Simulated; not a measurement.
# SnTe2 monolayer (2H): from the cell to its phonons

Wanted: vibrations and spectra of SnTe2 monolayer (2H); the cell is already relaxed. After the zone centre comes a 3×3×1 q mesh on a 15×15×1 k mesh.

Calculated with an electronic-structure code; DFT PBEsol, scalar-relativistic, plane waves, PAW.

## Step 1: Starting point

The cell holds 3 atoms: 1 Sn and 2 Te. Cell: a = 3.716 Å, b = 3.716 Å, c = 32.577 Å, α = 90.0°, β = 90.0°, γ = 120.0°. Vacuum lies along c.

## Step 2: Zone-centre response

The cell comes from relaxations at this level that are not shown. The zone centre comes first: it holds the modes that light can see, as far as symmetry allows. No field response is asked, since the mesh shows no gap.

input.yaml

```yaml
crystal:
  lattice:
    - [3.716222453, 0.0, 0.0]
    - [-1.8581112265, 3.2183430504, 0.0]
    - [0.0, 0.0, 32.5772407938]
  atoms:
    - { symbol: Sn, position: [0.3333333333, 0.6666666667, 0.3069627678] }
    - { symbol: Te, position: [0.6666666667, 0.3333333333, 0.3722905783] }
    - { symbol: Te, position: [0.6666666667, 0.3333333333, 0.2416349573] }
  periodic: [true, true, false]
kpoints:
  mp_grid: { grid: [15, 15, 1] }
hamiltonian:
  xc: pbesol
scf:
  occupations: { method: methfessel_paxton, width: 0.15 }
output:
  eigenvalues: true
phonons:
  method: dfpt
```

Started as:

```sh
dft run input.yaml --threads 8 --pin off --max-ram 14336MiB --backend cpu --events-out ev --progress --plain --runs-dir out
```

Numbers of over 12 decimals in the logs are rounded to 6 here.

What it wrote:

```text
Warning: crystal.symmetry: narrowed to the stabiliser of the run's FFT grids — unitary ops 12 → 6. A phonons.method: dfpt run fills in the rows of the dynamical matrix that it does not solve by its symmetry operations, which is exact only for operations that map its FFT grids onto themselves: filled in by any other, the frequencies could depend on the order in which like atoms are typed, or, by more than the grids' own error, on where the crystal sits among the grids' points. Excluded: 6 operations. The run can therefore solve more perturbations, solve them on more k-points, or both, and cost more. [rest of the remark cut]
Engine: dft, aarch64-unknown-linux-gnu
Pseudopotentials: kind: paw
Pseudopotential: Sn, paw, valence charge 14, recommended cutoff 420 eV (normal), Sn.paw
Pseudopotential: Te, paw, valence charge 16, recommended cutoff 420 eV (normal), Te.paw
Functional definition: PBEsol
  exchange = pbesol_x
  correlation = pbesol_c
Crystal: 3 atoms, lattice volume = 389.626 Å³
Basis set: ecut = 420 eV, 7657 PW (Γ), exchange–correlation on 50×50×450 points (8 copies of the dense FFT grid, shifted against one another)
Bands: 28, of which v1, the nominal top of the filled ones, is band 23 counted from 1 (22 counted from 0)
Symmetry: 12 space group operations
k-points: 64 of 225 (irreducible under 2 space group operations, time reversal used)
Non-local potential: Sn, projectors of the file, l = 0: 2, l = 1: 2, l = 2: 2, l = 3: 2
Non-local potential: Te, projectors of the file, l = 0: 2, l = 1: 2, l = 2: 2, l = 3: 2
PAW form: soft (Blöchl's): semilocal exchange-correlation on the pseudo side does not see the compensation charge
PAW frozen core: Sn, regenerated for the run's functional, and the local potential with it (the file was generated under x = pbe(κ = 0.804, μ = 0.219515), c = pbe(β = 0.066725))
PAW frozen core: Te, regenerated for the run's functional, and the local potential with it (the file was generated under x = pbe(κ = 0.804, μ = 0.219515), c = pbe(β = 0.066725))
PAW one-centre angular grid: Sn, 590 points (default); XC on 64 Gauss nodes
PAW one-centre angular grid: Te, 590 points (default); XC on 64 Gauss nodes
Initial density: superposition of atomic densities (neutral atoms: chi_scale 0, normalization atom), corrected by the library's trained network
Initial wavefunctions: pseudopotential atomic-orbital guess
Functional: x = pbesol(κ = 0.804, μ = 0.123457), c = pbesol(β = 0.046)
SCF iter   1: F=—  HF=-19752.426470 eV  |F-HF|=—  |Δ(HF+E_count)|=         —  Δρ=1.77e-3  dr2=1.45e-2  ethr=1.77e-3  ⟨swp⟩=16.0  Hψ=13007  notcnv=0
preconditioner: auto → LDOS  [metal: Δε(μ)=0.058 eV  Ē_g=8.195 eV  σ=0.150 eV  W_gap=0.32  n_scr=18 (ndim 8)  ℏωp=7.5 eV  f_vac=0.740  D(μ)=1.85/eV (n_scr^D=8)  β→1.0]
SCF iter   2: F=—  HF=-19752.424210 eV  |F-HF|=—  |Δ(HF+E_count)|=   2.26e-3  S|Δr|=    0.00e0  Δρ=9.88e-4  dr2=5.34e-3  ethr=3.15e-5  ⟨swp⟩=3.6  Hψ=4730  notcnv=0  defer=21
SCF iter   3: F=—  HF=-19752.422960 eV  |F-HF|=—  |Δ(HF+E_count)|=   1.25e-3  S|Δr|=    0.00e0  Δρ=3.30e-4  dr2=8.61e-4  ethr=1.16e-5  ⟨swp⟩=2.9  Hψ=3631  notcnv=0  defer=21
SCF iter   4: F=—  HF=-19752.422785 eV  |F-HF|=—  |Δ(HF+E_count)|=   1.75e-4  S|Δr|=    0.00e0  Δρ=8.35e-5  dr2=3.01e-5  ethr=1.87e-6  ⟨swp⟩=3.1  Hψ=3663  notcnv=0  defer=21
SCF iter   5: F=—  HF=-19752.422790 eV  |F-HF|=—  |Δ(HF+E_count)|=   5.14e-6  S|Δr|=    0.00e0  Δρ=1.92e-5  dr2=1.68e-6  ethr=6.54e-8  ⟨swp⟩=3.0  Hψ=3750  notcnv=0  defer=21
SCF iter   6: F=—  HF=-19752.422783 eV  |F-HF|=—  |Δ(HF+E_count)|=   7.08e-6  S|Δr|=    0.00e0  Δρ=5.06e-6  dr2=1.22e-7  ethr=3.66e-9  ⟨swp⟩=3.3  Hψ=3382  notcnv=0  defer=21
SCF iter   7: F=—  HF=-19752.422783 eV  |F-HF|=—  |Δ(HF+E_count)|=   1.50e-7  S|Δr|=    0.00e0  Δρ=1.43e-6  dr2=7.83e-9  ethr=2.66e-10  ⟨swp⟩=3.7  Hψ=4146  notcnv=0  defer=21
SCF iter   8: F=—  HF=-19752.422783 eV  |F-HF|=—  |Δ(HF+E_count)|=   1.32e-8  S|Δr|=    0.00e0  Δρ=3.12e-7  dr2=3.00e-10  ethr=1.70e-11  ⟨swp⟩=3.0  Hψ=3575  notcnv=0  defer=21
SCF iter   9: F=—  HF=-19752.422783 eV  |F-HF|=—  |Δ(HF+E_count)|=   4.92e-9  S|Δr|=    0.00e0  Δρ=7.99e-8  dr2=2.51e-11  ethr=1.00e-12  ⟨swp⟩=3.2  Hψ=3088  notcnv=0  defer=21
SCF iter  10: F=-19752.422783 eV  HF=-19752.422783 eV  |F-HF|=9.46e-11  |Δ(HF+E_count)|=  9.28e-10  S|Δr|=    0.00e0  Δρ=1.15e-8  dr2=7.44e-13  ethr=1.00e-12  ⟨swp⟩=17.1  Hψ=13134  notcnv=0
SCF 1 converged in 10 iterations: F = -19752.422783 eV  dr2 = 7.44e-13
  greatest PAW one-centre occupation: 0.998 electrons in one spin orbital (limit 2), on the Te atom at site 2 (counted from 0), in its partial waves of l = 2
DFPT response loops at Γ: preconditioner auto → none (partly filled bands, converged f_vac=0.740); β = 0.50; Broyden in place of MSR1
SCF converged after 10 iterations
Stability not checked: this state was not tested for a lower state beside it, because cold or Methfessel-Paxton smearing, or corrected tetrahedra, fill the levels in a way that the test cannot read (fill_not_monotonic; see scf.lower_state_search)
Free energy (F): -19752.422783 eV
Harris-Foulkes:  -19752.422783 eV  (|F-HF|=9.46e-11)
Internal energy: -19752.423285 eV  (E = F + TS)
E sigma→0 (E₀):  -19752.422909 eV
Entropy (-TS):   0.000502 eV (0.167 meV/atom)
Fermi energy:    -4.956434 eV
--- Per-component energies (eV) ---
  E_band       = -1248.934572
  E_kinetic    = 548.400531
  E_local      = -99603.896991  (includes V_loc(G=0)·N_el)
  E_nonlocal   = -646.402210
  E_hartree    = 49935.741362
  E_xc         = -625.955031
  E_vxc        = -305.006373  (∫ρ·V_xc dr)
  E_paw        = -13233.506306  (= ΣΔE_a)
  E_vpaw       = -1113.511763  (= ΣTr[D̂ρ^β])
  E_aug_tail   = -0.000381  (compensation charges beyond the density's cutoff)
  E_ewald      = 43872.161270
  E_core_change = 1.034470  (= ΣΔE_core)
  E_smearing   = 0.000502  (= −TS)
  E_closure    = 0.000000  (closes the sum)
  Σ components = -19752.422783   (vs F -19752.422783, Δ=0.00e0)
--- Band table (eV; the first three rows and the last of 64) ---
  k-point 0: bands = [... 19 lower, -4.3209, -4.1543, -4.1543, -3.6561, -3.6561, -0.8857 (-0.8861°), -0.5603, -0.5603, ... 1 higher]
  k-point 1: bands = [... 19 lower, -4.9481, -4.2883, -4.0955, -3.9005, -3.7341, -0.9282 (-0.9282°), -0.7301 (-0.7307°), -0.4853, ... 1 higher]
  k-point 2: bands = [... 19 lower, -5.9509, -5.0423, -4.6195, -3.9404, -3.7997, -1.6240 (-1.6240°), -0.4668 (-0.4677°), -0.3651, ... 1 higher]
  k-point 63: bands = [... 19 lower, -8.5066, -7.8596, -6.5245, -6.0534, -5.0412, -3.0190, -1.2326, -0.8506, ... 1 higher]
  ° read free of the cell's end (the report's vacuum.weakly_bound_levels)
--- Phonons (Γ-DFPT): 6 representative perturbations + reference, on 64 of 225 k-points (Σ response iterations 24) ---
  ASR residual: 1.863e-4 → 0.000e0 eV/Å²; symmetrization residual: 1.150e-4 eV/Å²
  The last average, over the group as it would stand without the narrowing to the FFT grids, took up to 2.507e-5 eV/Å² of the zone centre's force constants
  ASR residual per site (eV/Å²): 1.86e-4 5.61e-5 1.06e-4
  Γ frequencies (cm⁻¹): 0.00 0.00 0.00 61.53 61.53 93.13 93.13 106.80 114.66
  non-analytic LO–TO correction: not included (Born effective charges unavailable; polar crystals: no LO–TO splitting at Γ)
```

Run time: 71 s. Hardware: 8 threads of Arm Neoverse V2, shared host; peak memory 2.8 GiB.

The column dr2 measures how far the density is from self-consistency, as an energy; F and HF (Harris–Foulkes) agree once it is small.

This step gave:

```
gap on the k-mesh                                       : 0 eV
sum-rule residual before enforcement                    : 1.86e-4 eV/Å²
point group                                             : -6m2
area per atom                                           : 3.987 Å²
highest optical mode at the zone centre (no LO-TO term) : 114.7 cm⁻¹
lowest optical zone-centre mode                         : 61.53 cm⁻¹
```

Patterns of degenerate modes are one choice out of their space. Modes at Γ, with each element's share of the kinetic energy:

| mode | frequency (cm⁻¹) | symmetry | Sn % | Te % |
| --- | --- | --- | --- | --- |
| 1 | 0.0 | acoustic | 32 | 68 |
| 2 | 0.0 | acoustic | 32 | 68 |
| 3 | 0.0 | acoustic | 32 | 68 |
| 4 | 61.5 | E'' | 0 | 100 |
| 5 | 61.5 | E'' | 0 | 100 |
| 6 | 93.1 | E' | 68 | 32 |
| 7 | 93.1 | E' | 68 | 32 |
| 8 | 106.8 | A1' | 0 | 100 |
| 9 | 114.7 | A2'' | 68 | 32 |

Displacements in mode 4 (61.5 cm⁻¹), the largest set to 1:
```
Sn1  0.00  0.00  0.00
Te2  0.48 -1.00  0.00
Te3 -0.48  1.00  0.00
```

Displacements in mode 6 (93.1 cm⁻¹), the largest set to 1:
```
Sn1  0.00  1.00  0.00
Te2  0.00 -0.47  0.00
Te3  0.00 -0.47  0.00
```

Before it was imposed, the acoustic sum rule was missed by 1.9e-4 eV/Å². Small misses are needed for a sound result but don't prove that mesh and cutoff are converged. The lowest optical mode is real, 61.5 cm⁻¹.

## Step 3: Phonons on a q mesh

Stability and thermal properties need the whole zone. Linear response on a 3×3×1 q mesh gives force constants as far as a supercell of that size would.

input.yaml, as its differences from that of step 2:

```diff
@@ -20 +20,10 @@
   method: dfpt
+  qmesh: [3, 3, 1]
+  temperatures: { t_max: 1000, t_step: 50 }
+  qpath:
+    path:
+      - [0.0, 0.0, 0.0]
+      - [0.5, 0.0, 0.0]
+      - [0.33333333, 0.33333333, 0.0]
+      - [0.0, 0.0, 0.0]
+    npoints: 10
```

What it wrote:

```text
[...]
Crystal: 3 atoms, lattice volume = 389.626 Å³
Basis set: ecut = 420 eV, 7657 PW (Γ), exchange–correlation on 50×50×450 points (8 copies of the dense FFT grid, shifted against one another)
Bands: 28, of which v1, the nominal top of the filled ones, is band 23 counted from 1 (22 counted from 0)
Symmetry: 12 space group operations
k-points: 27 of 225 (irreducible under 6 space group operations, time reversal used)
[...]
SCF iter   1: F=—  HF=-19752.426534 eV  |F-HF|=—  |Δ(HF+E_count)|=         —  Δρ=1.78e-3  dr2=1.45e-2  ethr=1.77e-3  ⟨swp⟩=15.4  Hψ=5435  notcnv=0
[...]
SCF iter  10: F=-19752.422783 eV  HF=-19752.422783 eV  |F-HF|=6.55e-11  |Δ(HF+E_count)|=  8.00e-10  S|Δr|=    0.00e0  Δρ=1.08e-8  dr2=5.08e-13  ethr=1.00e-12  ⟨swp⟩=17.1  Hψ=5447  notcnv=0
SCF 1 converged in 10 iterations: F = -19752.422783 eV  dr2 = 5.08e-13
[...]
phonons: the bands overlap, so this run is a metal and interpolates without the dipole-dipole term. If the crystal is really an insulator or semiconductor, its LO-TO splitting is missing
NSCF: frozen V_eff on 27 k-points
WARN: eigensolver did not converge in 9 slots of this pass, the one above among them; of largest residual over every band (k=16): 1 band(s) unlocked (lowest unlocked band 27, counted from 0; max residual 3.44e-4 eV among the unlocked bands, 3.44e-4 eV over every band); of lowest unlocked band (k=7): band 27
[...]
DFPT response loops at q = (0, 0, 0) (fractional): preconditioner auto → none (partly filled bands, converged f_vac=0.740); β = 0.50; Broyden in place of MSR1
[...]
SCF converged after 10 iterations
[...]
Free energy (F): -19752.422783 eV
[...]
Internal energy: -19752.423285 eV  (E = F + TS)
E sigma→0 (E₀):  -19752.422909 eV
Entropy (-TS):   0.000502 eV (0.167 meV/atom)
Fermi energy:    -4.956434 eV
[...]
--- Band table (eV; the first three rows and the last of 27) ---
  k-point 0: bands = [... 19 lower, -4.3209, -4.1543, -4.1543, -3.6561, -3.6561, -0.8857 (-0.8861°), -0.5603, -0.5603, ... 1 higher]
  k-point 1: bands = [... 19 lower, -4.9481, -4.2883, -4.0955, -3.9005, -3.7341, -0.9282 (-0.9282°), -0.7301 (-0.7307°), -0.4853, ... 1 higher]
  k-point 2: bands = [... 19 lower, -5.9509, -5.0423, -4.6195, -3.9404, -3.7997, -1.6240 (-1.6240°), -0.4668 (-0.4677°), -0.3651, ... 1 higher]
  k-point 26: bands = [... 19 lower, -8.8052, -8.0838, -7.7361, -5.6415, -5.5808, -4.1768, -1.1966, -0.5927, ... 1 higher]
  ° read free of the cell's end (the report's vacuum.weakly_bound_levels)
--- Phonons (Γ-DFPT): 6 representative perturbations + reference (Σ response iterations 22) ---
  ASR residual: 1.816e-4 → 0.000e0 eV/Å²; symmetrization residual: 4.220e-5 eV/Å²
[...]
ASR residual per site (eV/Å²): 1.82e-4 1.14e-5 9.24e-6
  Γ frequencies (cm⁻¹): 0.00 0.00 0.00 61.53 61.53 93.13 93.13 106.80 114.66
--- Phonons (arbitrary-q DFPT): 3 irreducible q on the 3×3×1 mesh ---
  q = [0.0000, 0.0000, 0.0000] (star 1, of the zone-centre solve; hermiticity 2.15e-5, symmetrization 3.39e-11, taken by the last average 3.50e-7): -0.00 -0.00 -0.00 61.53 61.53 93.13 93.13 106.80 114.66
  q = [0.0000, 0.3333, 0.0000] (star 6, 9 solved perturbations on 120 of 225 k-point pairs; hermiticity 2.01e-5, symmetrization 5.22e-10, taken by the last average 1.38e-5): -23.20 17.62 45.89 64.76 73.68 78.15 101.08 103.58 131.84
  q = [0.3333, 0.3333, 0.0000] (star 2, 6 solved perturbations in 498 linear systems a pass and spin channel, the states on 120 of 225 k-point pairs; hermiticity 2.29e-5, symmetrization 2.60e-6, taken by the last average 6.51e-7): -24.32 20.76 55.38 71.52 80.16 84.65 107.42 114.79 144.79
  sum rule: each row above includes the acoustic sum rule's correction from the zone centre's row sums; it moved no ω² by more than (0.64 cm⁻¹)²
  mesh force constants: q→R imaginary residual 0.00e0; ASR residual 1.816e-4 → 0.000e0 eV/Å²; symmetrization residual 3.109e-15 eV/Å²
  interpolated dispersion: 31 rows × 9 modes
  density of states and harmonic sums: on the 21×21×1 q-mesh, interpolated from the force constants of a 3×3×1 supercell (no non-analytic term)
  largest difference from the sums on the solved wave vectors: F 9.26e-2 eV, S 1.15e-4 and C_V 2.23e-5 eV/K
  zero-point energy: 0.038701 eV/cell   skipped modes (ω ≤ 0): 47, of them read as no rigid motion or as one in doubt: 44 (9.569e-1 modes/cell left out, lowest -26.42 cm⁻¹)   left out of the sums: 1.07e-1 of the cell's modes: C_V's classical limit lies that fraction below 3 k_B per atom; for a crystal, a wire or a layer, F and S can be off by more, and a phonons.interpolated_qmesh denser along its periods is the remedy for the sampling
```

Run time: 4.6 min. Hardware: 8 threads; peak memory 3.5 GiB; 36 min of CPU time.

Numbers from this step:

```yaml
sum_rule_residual_before_enforcement: 1.82e-4 eV/Å²
lowest_frequency_on_the_path: -26.44 cm⁻¹
highest_frequency_on_the_path_or_at_a_solved_wavevector: 144.8 cm⁻¹
lowest_mode_on_the_q_mesh_acoustic_modes_at_gamma_apart: -24.32 cm⁻¹
```

Frequencies (cm⁻¹) solved at each irreducible wavevector; negative means imaginary. Frequencies by wavevector, by row:

| q in reciprocal lattice units | star | mode 1 | mode 2 | mode 3 | mode 4 | mode 5 | mode 6 | mode 7 | mode 8 | mode 9 |
| --- | --- | --- | --- | --- | --- | --- | --- | --- | --- | --- |
| 0 0 0 | 1 | 0 | 0 | 0 | 61.5 | 61.5 | 93.1 | 93.1 | 106.8 | 114.7 |
| 0 0.3333 0 | 6 | -23.2 | 17.6 | 45.9 | 64.8 | 73.7 | 78.2 | 101.1 | 103.6 | 131.8 |
| 0.3333 0.3333 0 | 2 | -24.3 | 20.8 | 55.4 | 71.5 | 80.2 | 84.7 | 107.4 | 114.8 | 144.8 |

Interpolated from a 3×3×1 q mesh. The phonon branches at the labelled points (cm⁻¹):

| point | branch 1 | branch 2 | branch 3 | branch 4 | branch 5 | branch 6 | branch 7 | branch 8 | branch 9 |
| --- | --- | --- | --- | --- | --- | --- | --- | --- | --- |
| Γ | 0 | 0 | 0 | 62 | 62 | 93 | 93 | 107 | 115 |
| halfway | -18 | 18 | 41 | 62 | 67 | 81 | 98 | 107 | 123 |
| M | -25 | 15 | 48 | 70 | 78 | 80 | 102 | 105 | 140 |
| halfway | -26 | 19 | 52 | 75 | 77 | 82 | 104 | 110 | 142 |
| K | -24 | 21 | 55 | 72 | 80 | 85 | 107 | 115 | 145 |
| halfway | -22 | 20 | 44 | 65 | 70 | 79 | 100 | 106 | 128 |
| Γ | 0 | 0 | 0 | 62 | 62 | 93 | 93 | 107 | 115 |

The phonon branches as a text plot (rows in cm⁻¹):

```
    141 |                 ************************
    134 |             ****                        **
    127 |           **                              **
    120 |       ****                                  ***
    113 |*******                   ************          ********
    106 |***    *****************************************    ****
     98 |       ********  ******                    *******
     91 |*******                                           ******
     84 |     ******            ***************       *****
     77 |           **********************************
     70 |         ****  **********   **********   ****
     63 |***************                            *************
     56 |                           ***********
     49 |             **************           *****
     41 |         ****                              *****
     34 |       **                                       **
     27 |     **
     20 |   **    ********      *************************  **
     13 | ********        ******                         *******
      6 | ****                                               ***
     -1 |*                                                 **   *
     -9 |     **                                         **
    -16 |       ****                                  ***
    -23 |           **********************************
         Γ                   M           K                      Γ
```

Tetrahedra on a 21×21×1 mesh, mean over bins of 2 cm-1. Interpolated from a 3×3×1 q mesh. The phonon density of states by wavenumber; read off at these points:

| wavenumber (cm⁻¹) | phonon density of states (1/cm⁻¹/cell) |
| --- | --- |
| -27.0 | 0.0414 |
| -25.0 | 0.255 |
| -23.0 | 0.0452 |
| -17.0 | 0.0165 |
| -13.0 | 0.0121 |
| -9.0 | 0.00972 |
| -3.0 | 0.00585 |
| 1.0 | 0.00818 |
| 5.0 | 0.00425 |
| 11.0 | 0.0120 |
| 15.0 | 0.0431 |
| 19.0 | 0.199 |
| 25.0 | 0.00533 |
| 29.0 | 0.00726 |
| 33.0 | 0.0102 |
| 39.0 | 0.0171 |
| 43.0 | 0.0274 |
| 47.0 | 0.0689 |
| 53.0 | 0.0457 |
| 57.0 | 0 |
| 61.0 | 0.152 |
| 65.0 | 0.0657 |
| 71.0 | 0.0870 |
| 75.0 | 0.134 |
| 77.0 | 0.233 |
| 79.0 | 0.208 |
| 85.0 | 0.0278 |
| 89.0 | 0.0146 |
| 93.0 | 0.0309 |
| 99.0 | 0.0432 |
| 103.0 | 0.186 |
| 105.0 | 0.250 |
| 107.0 | 0.135 |
| 113.0 | 0.0660 |
| 117.0 | 0.0141 |
| 121.0 | 0.0156 |
| 127.0 | 0.0192 |
| 131.0 | 0.0235 |
| 135.0 | 0.0316 |
| 141.0 | 0.0749 |
| 145.0 | 0.0147 |

(Continued in part 2 of 2.)

[Logs are printed without paths, hosts, clocks, repeated set-up lines and the standing remarks that a program may print on its own settings, such as how far it seeks lower states.]

[Hosts, paths, dates, database ids (printed as entryN), source tags and the programs' standing remarks are cut or masked in the printed files.]
